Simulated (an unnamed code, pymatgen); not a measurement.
# LiNb3: diffraction from a script

Wanted: positions, intensities and indices of the lines of LiNb3. A made-up structure: cell and coordinates come from a PBE relaxation of a made-up starting structure.

Library: pymatgen 2026.9.24; kinematic powder neutron diffraction, constant wavelength, bound coherent scattering lengths of natural elements, Lorentz factor 1/(sin² θ cos θ), nuclear scattering alone.

## Run 1: neutrons of λ = 1.1545 Å

Contents of run.py:

```python
from pymatgen.analysis.diffraction.neutron import NDCalculator
from pymatgen.core import Lattice, Structure

s = Structure.from_spacegroup(
    "Pm-3m", Lattice.cubic(4.08775),
    ["Nb", "Li"],
    [[0, 0.5, 0.5],
     [0, 0, 0]], tol=1e-3)
print(s.composition.formula, "|", len(s), "sites | density %.3f g/cm^3" % s.density)
calc = NDCalculator(wavelength=1.1545, debye_waller_factors={"Nb": 0.96, "Li": 1.88})
pat = calc.get_pattern(s, two_theta_range=(0, 80))
print("2theta      d       I   hkl x multiplicity")
for tt, d, i, hkls in zip(pat.x, pat.d_hkls, pat.y, pat.hkls):
    if i >= 1:
        print("%7.3f %7.4f %7.2f  " % (tt, d, i) + " ".join("(" + " ".join(map(str, h["hkl"])) + ")x%d" % h["multiplicity"] for h in hkls))
```

```console
$ python run.py
```

```text
Li1 Nb3 | 4 sites | density 6.945 g/cm^3
2theta      d       I   hkl x multiplicity
 16.236  4.0878   49.75  (1 0 0)x6
 23.040  2.8905   48.56  (1 1 0)x12
 28.315  2.3601  100.00  (1 1 1)x8
 32.810  2.0439   55.39  (2 0 0)x6
 36.814  1.8281   36.19  (2 1 0)x24
 40.474  1.6688   29.47  (2 1 1)x24
 47.083  1.4452   52.18  (2 2 0)x12
 50.130  1.3626   22.96  (3 0 0)x6 (2 2 1)x24
 53.046  1.2927   16.18  (3 1 0)x24
 55.855  1.2325   72.76  (3 1 1)x24
 58.574  1.1800   21.94  (2 2 2)x8
 61.215  1.1337   11.69  (3 2 0)x24
 63.792  1.0925   21.27  (3 2 1)x48
 68.785  1.0219   11.73  (4 0 0)x6
 71.217  0.9914   16.54  (4 1 0)x24 (3 2 2)x24
 73.614  0.9635   11.50  (4 1 1)x24 (3 3 0)x12
 75.982  0.9378   38.19  (3 3 1)x24
 78.326  0.9140   35.90  (4 2 0)x24
```

Run time: 1.2 s on 4 threads of Arm Neoverse V2 (shared host), peak memory 0.18 GiB.

18 lines are printed; the strongest is 111 at 28.32° (d = 2.360 Å).

**Reading.** The cell of run 1 is cubic, Pm-3m. In the true structure no condition holds for general hkl: the lattice is primitive. The space group sets no further condition on zones or rows. Absences alone leave P23, Pm-3, P432, P-43m and Pm-3m; intensities must choose among them.

[Logs are printed without paths, hosts, clocks, repeated set-up lines and the standing remarks that a program may print on its own settings, such as how far it seeks lower states.]

[A formula made up here can match a known compound.]
